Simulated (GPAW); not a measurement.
# 1T-SiTe2 monolayer: work function by functional and basis, part 2 of 2

How far do functional and basis move the work function of 1T-SiTe2 monolayer?

GPAW 26.7.0; GPAW, PAW setups; layer in a repeated cell with vacuum, relaxation of atoms and in-plane cell (the session's first sound run).

So far, upper work function (eV): step 3 (the slab's potential, PBE, GPAW) 4.77; step 4 (revPBE) 4.66; step 5 (GPAW, PAW setups) 4.96; step 6 (LDA) 5.05.

## 7. Self-consistent run: xc = "vdW-DF2"

Level of this step: GPAW, PAW setups; slab in vacuum (GPAW).

The same geometry under vdW-DF2, to see how far the functional moves the levels against the vacuum (the van der Waals functionals take revPBE setups).

The input, run.py:

```python
import json
import numpy as np
from ase import Atoms
from gpaw import GPAW, PW

slab = Atoms(
    ['Te', 'Si', 'Te'],
    positions=[
        [1.89626, 1.09480, 9.00000],
        [0.00000, -0.00000, 10.62293],
        [0.00000, 2.18961, 12.24586]],
    cell=[[3.79251, -0.0, 0.0], [-1.89626, 3.28441, 0.0], [0.0, 0.0, 21.2459]],
    pbc=[True, True, False])

slab.calc = GPAW(mode=PW(400), xc='vdW-DF2', kpts={'size': (9, 9, 1), 'gamma': True},
                 occupations={'name': 'fermi-dirac', 'width': 0.05}, nbands='200%',
                 convergence={'density': 1e-05}, maxiter=200,
                 poissonsolver={'dipolelayer': 'xy'},
                 symmetry={'tolerance': 1e-3}, txt='slab.txt')
result = {}
energy = slab.get_potential_energy()
fermi = slab.calc.get_fermi_level()
v = slab.calc.get_electrostatic_potential().mean((0, 1)) - fermi
n = slab.calc.get_pseudo_density().mean((0, 1))
L = slab.cell[2, 2]
z = np.arange(len(v)) * L / len(v)
low, high = slab.positions[:, 2].min(), slab.positions[:, 2].max()
below, above = np.interp([low - 6.8, high + 6.8], z, v)
slopes = [np.interp(x, z, np.gradient(v, z)) for x in (low - 6.8, high + 6.8)]
eps = np.array([[slab.calc.get_eigenvalues(k, s) for k in range(len(slab.calc.get_ibz_k_points()))]
                for s in range(slab.calc.get_number_of_spins())]) - fermi
top, bottom = eps[eps < 0].max(), eps[eps > 0].min()
dipole = slab.get_dipole_moment()[2]
print(f'energy {energy:.4f} eV, Fermi level {fermi:.4f} eV, dipole {dipole:.5f} e A')
print(f'potential 6.8 A off the faces, from the Fermi level: lower {below:.4f} eV, upper {above:.4f} eV')
print(f'slope of the potential there: lower {slopes[0]:.5f}, upper {slopes[1]:.5f} eV/A')
print(f'nearest levels on the mesh: {top:.4f} and {bottom:.4f} eV')
print('magnetic moment', round(slab.get_magnetic_moment(), 3))
result.update(energy=energy, fermi=fermi, dipole=dipole, below=below, above=above, slopes=slopes, edges=[top, bottom],
              z=z.tolist(), v=v.tolist(), n=n.tolist(), positions=slab.positions.tolist(),
              forces=slab.get_forces(apply_constraint=False).tolist(), moments=slab.get_magnetic_moments().tolist())
json.dump(result, open('result.json', 'w'))
```

The run is started by

```console
$ OMP_NUM_THREADS=1 OPENBLAS_NUM_THREADS=1 python run.py
```

Log:

```text
energy -240.7481 eV, Fermi level -1.5865 eV, dipole -0.00104 e A
potential 6.8 A off the faces, from the Fermi level: lower 5.0809 eV, upper 5.0871 eV
slope of the potential there: lower 0.00007, upper -0.00007 eV/A
nearest levels on the mesh: -0.0411 and 0.0670 eV
magnetic moment 0.0
```

Run time: 22 s. Hardware: 1 thread of Arm Neoverse V2, shared host; peak memory 0.35 GiB.

Numbers from this step:

```
dipole along the normal                    : -0.001042 e·Å
levels nearest the Fermi level on the mesh : -0.04107, 0.06698 eV from the Fermi level
upper work function                        : 5.087 eV
lower work function                        : 5.081 eV
```

Table of electrostatic potential energy of an electron (without an applied field's), less the Fermi level, planar mean by z:

z (Å), electrostatic potential energy of an electron (without an applied field's), less the Fermi level, planar mean (eV) and a bar from the least value:
```
      0.0        5.1 ##############################
      0.5        5.1 ##############################
      1.0        5.1 ##############################
      1.5        5.1 ##############################
      2.0        5.1 ##############################
      2.5        5.1 ##############################
      3.0        5.1 ##############################
      3.5        5.1 ##############################
      4.0        5.1 ##############################
      4.5        5.1 ##############################
      5.0        5.1 ##############################
      5.5        5.1 ##############################
      6.0        5.1 ##############################
      6.5        5.0 ##############################
      7.0        4.8 ##############################
      7.5        4.0 #############################
      8.0        1.3 #########################
      8.5       -7.5 #############
      9.0      -17.8 
      9.5       -8.8 ############
     10.0       -4.4 ##################
     10.5       -9.4 ###########
     11.0       -6.5 ###############
     11.5       -4.9 #################
     12.0      -14.8 ####
     12.5      -14.1 #####
     13.0       -1.9 #####################
     13.5        3.1 ###########################
     14.0        4.6 #############################
     14.5        4.9 ##############################
     15.0        5.0 ##############################
     15.5        5.1 ##############################
     16.0        5.1 ##############################
     16.5        5.1 ##############################
     17.0        5.1 ##############################
     17.5        5.1 ##############################
     18.0        5.1 ##############################
     18.5        5.1 ##############################
     19.0        5.1 ##############################
     19.5        5.1 ##############################
     20.0        5.1 ##############################
     20.5        5.1 ##############################
     21.0        5.1 ##############################
```

The upper face's work function is 5.087 eV, against 4.768 eV in the first plane-wave PBE run at this geometry.

## 8. Self-consistent run: xc = "RPBE"

The same geometry under RPBE, to see how far the functional moves the levels against the vacuum.

run.py, as its differences from that of step 7:

```diff
@@ -14,3 +14,3 @@
 
-slab.calc = GPAW(mode=PW(400), xc='vdW-DF2', kpts={'size': (9, 9, 1), 'gamma': True},
+slab.calc = GPAW(mode=PW(400), xc='RPBE', kpts={'size': (9, 9, 1), 'gamma': True},
                  occupations={'name': 'fermi-dirac', 'width': 0.05}, nbands='200%',
```

Log:

```text
energy -10.7132 eV, Fermi level -1.2711 eV, dipole -0.00104 e A
potential 6.8 A off the faces, from the Fermi level: lower 4.6460 eV, upper 4.6522 eV
slope of the potential there: lower 0.00008, upper -0.00008 eV/A
nearest levels on the mesh: -0.0352 and 0.0500 eV
magnetic moment 0.0
```

Elapsed: 14 s, on 1 thread; peak memory 0.19 GiB.

Numbers from this step:

```
dipole along the normal                    : -0.001041 e·Å
levels nearest the Fermi level on the mesh : -0.03518, 0.04997 eV from the Fermi level
upper work function                        : 4.652 eV
lower work function                        : 4.646 eV
```

Electrostatic potential energy of an electron (without an applied field's), less the Fermi level, planar mean against z:

| z (Å) | electrostatic potential energy of an electron (without an applied field's), less the Fermi level, planar mean (eV) |
| --- | --- |
| 0.0 | 4.65 |
| 0.5 | 4.65 |
| 1.0 | 4.65 |
| 1.5 | 4.65 |
| 2.0 | 4.65 |
| 2.5 | 4.65 |
| 3.0 | 4.65 |
| 3.5 | 4.65 |
| 4.0 | 4.65 |
| 4.5 | 4.65 |
| 5.0 | 4.65 |
| 5.5 | 4.64 |
| 6.0 | 4.63 |
| 6.5 | 4.59 |
| 7.0 | 4.42 |
| 7.5 | 3.74 |
| 8.0 | 1.12 |
| 8.5 | -7.56 |
| 9.0 | -17.7 |
| 9.5 | -8.81 |
| 10.0 | -4.33 |
| 10.5 | -9.33 |
| 11.0 | -6.48 |
| 11.5 | -4.91 |
| 12.0 | -14.7 |
| 12.5 | -14.1 |
| 13.0 | -2.03 |
| 13.5 | 2.87 |
| 14.0 | 4.21 |
| 14.5 | 4.54 |
| 15.0 | 4.62 |
| 15.5 | 4.65 |
| 16.0 | 4.65 |
| 16.5 | 4.65 |
| 17.0 | 4.65 |
| 17.5 | 4.65 |
| 18.0 | 4.65 |
| 18.5 | 4.65 |
| 19.0 | 4.65 |
| 19.5 | 4.65 |
| 20.0 | 4.65 |
| 20.5 | 4.65 |
| 21.0 | 4.65 |

The upper face's work function is 4.652 eV, against 4.768 eV in the first plane-wave PBE run at this geometry.

## 9. Real-space grid: mode = "fd"

A real-space grid is a second complete basis, so it checks the plane-wave result.

run.py, as its differences from that of step 8:

```diff
@@ -3,3 +3,3 @@
 from ase import Atoms
-from gpaw import GPAW, PW
+from gpaw import GPAW
 
@@ -14,3 +14,3 @@
 
-slab.calc = GPAW(mode=PW(400), xc='RPBE', kpts={'size': (9, 9, 1), 'gamma': True},
+slab.calc = GPAW(mode='fd', h=0.18, xc='PBE', kpts={'size': (9, 9, 1), 'gamma': True},
                  occupations={'name': 'fermi-dirac', 'width': 0.05}, nbands='200%',
```

Log:

```text
energy -11.6592 eV, Fermi level -4.7673 eV, dipole -0.00043 e A
potential 6.8 A off the faces, from the Fermi level: lower 4.7642 eV, upper 4.7704 eV
slope of the potential there: lower -0.00000, upper 0.00000 eV/A
nearest levels on the mesh: -0.0219 and 0.0291 eV
magnetic moment 0.0
```

The job ended after 49 s (1 thread; peak memory 0.45 GiB).

Numbers from this step:

* dipole along the normal: -4.28e-4 e·Å
* levels nearest the Fermi level on the mesh: -0.02193, 0.02914 eV from the Fermi level
* upper work function: 4.770 eV
* lower work function: 4.764 eV

The electrostatic potential energy of an electron (without an applied field's), less the Fermi level, planar mean by z:

| z (Å) | electrostatic potential energy of an electron (without an applied field's), less the Fermi level, planar mean (eV) |
| --- | --- |
| 0 | 4.77 |
| 1 | 4.76 |
| 2 | 4.76 |
| 3 | 4.76 |
| 4 | 4.76 |
| 5 | 4.76 |
| 6 | 4.75 |
| 7 | 4.54 |
| 8 | 1.23 |
| 9 | -17.6 |
| 10 | -4.19 |
| 11 | -6.37 |
| 12 | -14.6 |
| 13 | -1.92 |
| 14 | 4.33 |
| 15 | 4.74 |
| 16 | 4.77 |
| 17 | 4.77 |
| 18 | 4.77 |
| 19 | 4.77 |
| 20 | 4.77 |
| 21 | 4.77 |

The upper face's work function is 4.770 eV, against 4.768 eV in the first plane-wave PBE run at this geometry.

## 10. Atomic orbitals: mode = "lcao"

Atom-centred orbitals end a few angstrom from the surface, which tests how much the density's tail matters.

run.py, as its differences from that of step 9:

```diff
@@ -14,4 +14,4 @@
 
-slab.calc = GPAW(mode='fd', h=0.18, xc='PBE', kpts={'size': (9, 9, 1), 'gamma': True},
-                 occupations={'name': 'fermi-dirac', 'width': 0.05}, nbands='200%',
+slab.calc = GPAW(mode='lcao', basis='dzp', h=0.18, xc='PBE', kpts={'size': (9, 9, 1), 'gamma': True},
+                 occupations={'name': 'fermi-dirac', 'width': 0.05}, nbands='120%',
                  convergence={'density': 1e-05}, maxiter=200,
```

Log:

```text
energy -10.9370 eV, Fermi level -4.5980 eV, dipole -0.00043 e A
potential 6.8 A off the faces, from the Fermi level: lower 4.5949 eV, upper 4.6011 eV
slope of the potential there: lower 0.00000, upper 0.00000 eV/A
nearest levels on the mesh: -0.0554 and 0.0916 eV
magnetic moment 0.0
```

Wall time 24 s (1 thread); peak memory 0.29 GiB.

This step gave:

| Item | Value |
| --- | --- |
| dipole along the normal | -4.29e-4 e·Å |
| levels nearest the Fermi level on the mesh | -0.05545, 0.09163 eV from the Fermi level |
| upper work function | 4.601 eV |
| lower work function | 4.595 eV |

Table of electrostatic potential energy of an electron (without an applied field's), less the Fermi level, planar mean by z:

| z (Å) | electrostatic potential energy of an electron (without an applied field's), less the Fermi level, planar mean (eV) |
| --- | --- |
| 0.0 | 4.60 |
| 0.5 | 4.59 |
| 1.0 | 4.59 |
| 1.5 | 4.59 |
| 2.0 | 4.59 |
| 2.5 | 4.59 |
| 3.0 | 4.59 |
| 3.5 | 4.59 |
| 4.0 | 4.59 |
| 4.5 | 4.59 |
| 5.0 | 4.59 |
| 5.5 | 4.59 |
| 6.0 | 4.59 |
| 6.5 | 4.58 |
| 7.0 | 4.48 |
| 7.5 | 3.88 |
| 8.0 | 1.26 |
| 8.5 | -7.44 |
| 9.0 | -17.7 |
| 9.5 | -8.87 |
| 10.0 | -4.39 |
| 10.5 | -9.38 |
| 11.0 | -6.56 |
| 11.5 | -5.00 |
| 12.0 | -14.8 |
| 12.5 | -14.1 |
| 13.0 | -1.92 |
| 13.5 | 3.03 |
| 14.0 | 4.30 |
| 14.5 | 4.56 |
| 15.0 | 4.60 |
| 15.5 | 4.60 |
| 16.0 | 4.60 |
| 16.5 | 4.60 |
| 17.0 | 4.60 |
| 17.5 | 4.60 |
| 18.0 | 4.60 |
| 18.5 | 4.60 |
| 19.0 | 4.60 |
| 19.5 | 4.60 |
| 20.0 | 4.60 |
| 20.5 | 4.60 |
| 21.0 | 4.60 |

The upper face's work function is 4.601 eV, against 4.768 eV in the first plane-wave PBE run at this geometry.

## 11. The ladder

Times are for 1 thread of Arm Neoverse V2, shared host. The runs compared:

| no. | run | upper work function (eV) | lower work function (eV) | time | memory (GiB) |
| --- | --- | --- | --- | --- | --- |
| 1 | pw | 4.768 | 4.762 | 14 s | 0.19 |
| 2 | revPBE | 4.660 | 4.653 | 14 s | 0.19 |
| 3 | optPBE vdW | 4.962 | 4.956 | 22 s | 0.35 |
| 4 | LDA | 5.052 | 5.046 | 13 s | 0.18 |
| 5 | vdW DF2 | 5.087 | 5.081 | 22 s | 0.35 |
| 6 | RPBE | 4.652 | 4.646 | 14 s | 0.19 |
| 7 | fd | 4.770 | 4.764 | 49 s | 0.45 |
| 8 | lcao | 4.601 | 4.595 | 24 s | 0.29 |

## 12. Side by side

Results and costs are gathered.

This step: comparison of work functions, dipole and cost (GPAW 26.7.0).

Ladder, by row:

| step | code | work function, upper (eV) | work function, lower (eV) | dipole (e Å) | wall time (s) | peak memory (GiB) | threads |
| --- | --- | --- | --- | --- | --- | --- | --- |
| pw | GPAW | 4.768 | 4.762 | -0.001045 | 14.06 | 0.19 | 1 |
| revPBE | GPAW | 4.66 | 4.653 | -0.001042 | 14.22 | 0.19 | 1 |
| optPBE-vdW | GPAW | 4.962 | 4.956 | -0.001042 | 21.86 | 0.35 | 1 |
| LDA | GPAW | 5.052 | 5.046 | -0.001057 | 13.07 | 0.18 | 1 |
| vdW-DF2 | GPAW | 5.087 | 5.081 | -0.001042 | 21.75 | 0.35 | 1 |
| RPBE | GPAW | 4.652 | 4.646 | -0.001041 | 14.23 | 0.19 | 1 |
| fd | GPAW | 4.77 | 4.764 | -4.28e-4 | 49.44 | 0.45 | 1 |
| lcao | GPAW | 4.601 | 4.595 | -4.29e-4 | 23.68 | 0.29 | 1 |

## 13. A changed run

One more run, with changed settings.

This step: GPAW, PAW setups; slab in vacuum (GPAW 26.7.0).

run.py, as its differences from that of step 10:

```diff
@@ -3,3 +3,3 @@
 from ase import Atoms
-from gpaw import GPAW
+from gpaw import GPAW, PW
 
@@ -14,5 +14,5 @@
 
-slab.calc = GPAW(mode='lcao', basis='dzp', h=0.18, xc='PBE', kpts={'size': (9, 9, 1), 'gamma': True},
-                 occupations={'name': 'fermi-dirac', 'width': 0.05}, nbands='120%',
-                 convergence={'density': 1e-05}, maxiter=200,
+slab.calc = GPAW(mode=PW(400), xc='pbe96', kpts={'size': (9, 9, 1), 'gamma': True},
+                 occupations={'name': 'fermi-dirac', 'width': 0.05}, nbands='200%',
+                 convergence={'density': 1e-05}, maxiter=50,
                  poissonsolver={'dipolelayer': 'xy'},
```

Log:

```text
NameError: Unknown functional: pbe96.
```

Wall time 0.6 s (1 thread); peak memory 0.1 GiB.

The input was rejected at the start.

The program's message: “NameError: Unknown functional: pbe96.”

The change that led to it: xc = "pbe96".

## 14. Results

```yaml
work_function_upper_and_lower_face: 4.768 and 4.762 eV
dipole_along_the_normal: -0.0010 e Å, near the numerical noise
```

With plane waves and PBE the work function is 4.77 eV on the upper face and 4.76 eV on the lower. Over the sound runs of the table the upper face's work function spans 4.601 (lcao) to 5.087 eV (vdW-DF2). Atomic orbitals miss the plane-wave value by -0.17 eV, since they describe the tail of the density in the vacuum poorly. The starting lattice was a guess from atomic radii; the relaxation moved it by 11 %. The small printed dipole stands for a step of 15 meV from the lower to the upper face, and the probes find 6.2 meV; values this small are near the numerical noise of both. The layer's cell and atoms come from the relaxation; spin-orbit coupling and temperature are left out.

[Logs are printed without paths, hosts, clocks, repeated set-up lines and the standing remarks that a program may print on its own settings, such as how far it seeks lower states.]

[Hosts, paths, dates, database ids (printed as entryN), source tags and the programs' standing remarks are cut or masked in the printed files.]
